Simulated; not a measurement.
# What other settings do to the phonons of Be4Bi2O (built on the sites of a database entry of Ca4Bi2O), part 2 of 2

Which inputs matter for the phonons of Be4Bi2O (built on the sites of a database entry of Ca4Bi2O), and which break the run?

DFT PBEsol, scalar-relativistic, plane waves, PAW.

So far, highest frequency on the path or at a solved wavevector (cm⁻¹): step 3 (phonons on a q mesh) 957.

The structure was built from a prototype and need not be the compound's stable phase.

### Step 4. Test: a typed displacement of 0.3 Å

The change under test: a typed displacement of 0.3 Å. A short step drowns in force noise and a long one picks up anharmonic terms. Against the base run the input also has finite displacements, to which this key belongs, in place of linear response, in the unit cell and a cap on SCF iterations.

File input.yaml:

```yaml
crystal:
  lattice:
    - [-2.0757496891, 2.0757496891, 5.9826857501]
    - [2.0757496891, -2.0757496891, 5.9826857501]
    - [2.0757496891, 2.0757496891, -5.9826857501]
  atoms:
    - { symbol: Be, position: [0.3699222426, 0.3699222426, 0.0] }
    - { symbol: Be, position: [0.5, 0.0, 0.5] }
    - { symbol: Be, position: [0.6300777574, 0.6300777574, 0.0] }
    - { symbol: Be, position: [0.0, 0.5, 0.5] }
    - { symbol: Bi, position: [0.1523523208, 0.1523523208, 0.0] }
    - { symbol: Bi, position: [0.8476476792, 0.8476476792, 0.0] }
    - { symbol: O, position: [0.5, 0.5, 0.0] }
kpoints:
  mp_grid: { grid: [12, 12, 12] }
hamiltonian:
  xc: pbesol
scf:
  occupations: { method: methfessel_paxton, width: 0.2 }
  max_iter: 70
output:
  eigenvalues: true
phonons:
  method: fd
  supercell: [1, 1, 1]
  amplitude: 0.3
```

On the command line:

```
$ dft run input.yaml --threads 8 --pin off --max-ram 14336MiB --backend cpu --events-out ev --progress --plain --runs-dir out
```

Numbers of over 12 decimals in the logs are rounded to 6 here.

The log of the run:

```text
Engine: dft, x86_64-unknown-linux-gnu
Pseudopotentials: kind: paw
Pseudopotential: Be, paw, valence charge 2, recommended cutoff 420 eV (normal), Be.paw
Pseudopotential: Bi, paw, valence charge 15, recommended cutoff 420 eV (normal), Bi.paw
Pseudopotential: O, paw, valence charge 6, recommended cutoff 420 eV (normal), O.paw
Functional definition: PBEsol
  exchange = pbesol_x
  correlation = pbesol_c
Crystal: 7 atoms, lattice volume = 103.111 Å³
Basis set: ecut = 420 eV, 2007 PW (Γ), exchange–correlation on 90×90×90 points (8 copies of the dense FFT grid, shifted against one another)
Bands: 29, of which v1, the nominal top of the filled ones, is band 22 counted from 1 (21 counted from 0)
Symmetry: 16 space group operations
k-points: 163 of 1728
Non-local potential: Be, projectors of the file, l = 0: 2, l = 1: 2, l = 2: 1
Non-local potential: Bi, projectors of the file, l = 0: 2, l = 1: 2, l = 2: 2, l = 3: 2
Non-local potential: O, projectors of the file, l = 0: 2, l = 1: 2, l = 2: 1
PAW form: soft (Blöchl's): semilocal exchange-correlation on the pseudo side does not see the compensation charge
PAW frozen core: Be, regenerated for the run's functional, and the local potential with it (the file was generated under x = pbe(κ = 0.804, μ = 0.219515), c = pbe(β = 0.066725))
PAW frozen core: Bi, regenerated for the run's functional, and the local potential with it (the file was generated under x = pbe(κ = 0.804, μ = 0.219515), c = pbe(β = 0.066725))
PAW frozen core: O, regenerated for the run's functional, and the local potential with it (the file was generated under x = pbe(κ = 0.804, μ = 0.219515), c = pbe(β = 0.066725))
PAW one-centre angular grid: Be, 110 points (default); XC on 64 Gauss nodes
PAW one-centre angular grid: Bi, 590 points (default); XC on 64 Gauss nodes
PAW one-centre angular grid: O, 110 points (default); XC on 64 Gauss nodes
Initial density: superposition of atomic densities (neutral atoms: chi_scale 0, normalization atom), corrected by the library's trained network
Initial wavefunctions: pseudopotential atomic-orbital guess
Functional: x = pbesol(κ = 0.804, μ = 0.123457), c = pbesol(β = 0.046)
SCF iter   1: F=—  HF=-25404.267344 eV  |F-HF|=—  |Δ(HF+E_count)|=         —  Δρ=9.23e-3  dr2=1.18e-1  ethr=1.77e-3  ⟨swp⟩=7.1  Hψ=24562  notcnv=0
preconditioner: auto → Kerker (q_TF=auto, 2.367 Å⁻¹)  [metal: Δε(μ)=0.007 eV  Ē_g=17.084 eV  σ=0.200 eV  W_gap=0.03  n_scr=24 (ndim 8)  ℏωp=24.3 eV  f_vac=0.000  D(μ)=0.90/eV (n_scr^D=2)]
SCF iter   2: F=—  HF=-25404.238098 eV  |F-HF|=—  |Δ(HF+E_count)|=   2.92e-2  S|Δr|=    0.00e0  Δρ=3.51e-3  dr2=2.36e-2  ethr=2.69e-4  ⟨swp⟩=2.1  Hψ=6994  notcnv=0
SCF iter   3: F=—  HF=-25404.232897 eV  |F-HF|=—  |Δ(HF+E_count)|=   5.20e-3  S|Δr|=    0.00e0  Δρ=1.77e-3  dr2=7.23e-3  ethr=5.36e-5  ⟨swp⟩=1.5  Hψ=5253  notcnv=0
SCF iter   4: F=—  HF=-25404.230756 eV  |F-HF|=—  |Δ(HF+E_count)|=   2.14e-3  S|Δr|=    0.00e0  Δρ=3.61e-4  dr2=1.42e-4  ethr=1.64e-5  ⟨swp⟩=2.5  Hψ=7045  notcnv=0
SCF iter   5: F=—  HF=-25404.230719 eV  |F-HF|=—  |Δ(HF+E_count)|=   3.66e-5  S|Δr|=    0.00e0  Δρ=8.60e-5  dr2=1.23e-5  ethr=3.23e-7  ⟨swp⟩=2.6  Hψ=8089  notcnv=0
SCF iter   6: F=—  HF=-25404.230649 eV  |F-HF|=—  |Δ(HF+E_count)|=   6.97e-5  S|Δr|=    0.00e0  Δρ=3.43e-5  dr2=2.17e-6  ethr=2.79e-8  ⟨swp⟩=2.8  Hψ=8290  notcnv=0
SCF iter   7: F=—  HF=-25404.230671 eV  |F-HF|=—  |Δ(HF+E_count)|=   2.20e-5  S|Δr|=    0.00e0  Δρ=7.66e-6  dr2=1.36e-7  ethr=4.93e-9  ⟨swp⟩=2.4  Hψ=5983  notcnv=0
SCF iter   8: F=—  HF=-25404.230671 eV  |F-HF|=—  |Δ(HF+E_count)|=   2.65e-9  S|Δr|=    0.00e0  Δρ=2.36e-6  dr2=1.09e-8  ethr=3.10e-10  ⟨swp⟩=2.0  Hψ=5455  notcnv=0
SCF iter   9: F=-25404.230671 eV  HF=-25404.230671 eV  |F-HF|=2.33e-10  |Δ(HF+E_count)|=  6.84e-10  S|Δr|=    0.00e0  Δρ=7.02e-7  dr2=5.22e-10  ethr=2.27e-12  ⟨swp⟩=8.7  Hψ=24488  notcnv=0
SCF 1 converged in 9 iterations: F = -25404.230671 eV  dr2 = 5.22e-10
[...]
Symmetry: 4 space group operations
k-points: 280 of 1728 (time reversal used)
[...]
SCF 2 converged in 10 iterations: F = -25404.363038 eV  dr2 = 9.52e-12
Symmetry: 8 space group operations
k-points: 163 of 1728 (time reversal used)
[...]
SCF 3 converged in 10 iterations: F = -25402.640065 eV  dr2 = 2.56e-11
[...]
SCF 4 converged in 9 iterations: F = -25404.131967 eV  dr2 = 7.95e-11
[...]
Symmetry: 2 space group operations
k-points: 476 of 1728 (time reversal used)
[...]
SCF 5 converged in 10 iterations: F = -25404.224349 eV  dr2 = 1.04e-11
[...]
SCF 6 converged in 10 iterations: F = -25404.059311 eV  dr2 = 4.68e-11
[...]
SCF 7 converged in 10 iterations: F = -25403.786215 eV  dr2 = 3.00e-11
[...]
SCF 8 converged in 10 iterations: F = -25403.849440 eV  dr2 = 5.46e-11
[...]
SCF 9 converged in 10 iterations: F = -25404.279350 eV  dr2 = 1.43e-11
[...]
```

The job ended after 2.2 min (8 threads of AMD EPYC 7R43, shared host; peak memory 1.5 GiB).

The run was cut off at the time limit after its SCF cycle had converged; no result of it is taken.

The program's message: “Warning: RAYON”

The fault put into the input: a displacement far too long.

### Step 5. Outcome

```json
{"highest optical mode at the zone centre (no LO-TO term), base": "935 cm⁻¹", "lowest optical zone-centre mode, base": "-442 cm⁻¹"}
```

What this shows: With a typed displacement of 0.3 Å the run was stopped at its time limit after 131 s, which says nothing on the setting. The base run itself has imaginary modes: it ran to its end, but the structure is not a minimum. The q mesh stands for a supercell only 8.3 Å across, so branches between the solved wavevectors are rough. With no gap, or one that is small against the smearing, the frequencies hang on the k mesh and the smearing, most of all near Kohn anomalies. Spin-orbit coupling is left out, which can matter for the heavy elements here. A phonon run warned that its eigensolver left some bands unconverged in a pass. The starting cell was built on a prototype and not taken from a measurement, so the phase need not exist. These are harmonic frequencies at zero temperature: anharmonic shifts, linewidths and thermal expansion are left out.

[Logs are printed without paths, hosts, clocks, repeated set-up lines and the standing remarks that a program may print on its own settings, such as how far it seeks lower states.]

[Hosts, paths, dates, database ids (printed as entryN), source tags and the programs' standing remarks are cut or masked in the printed files.]
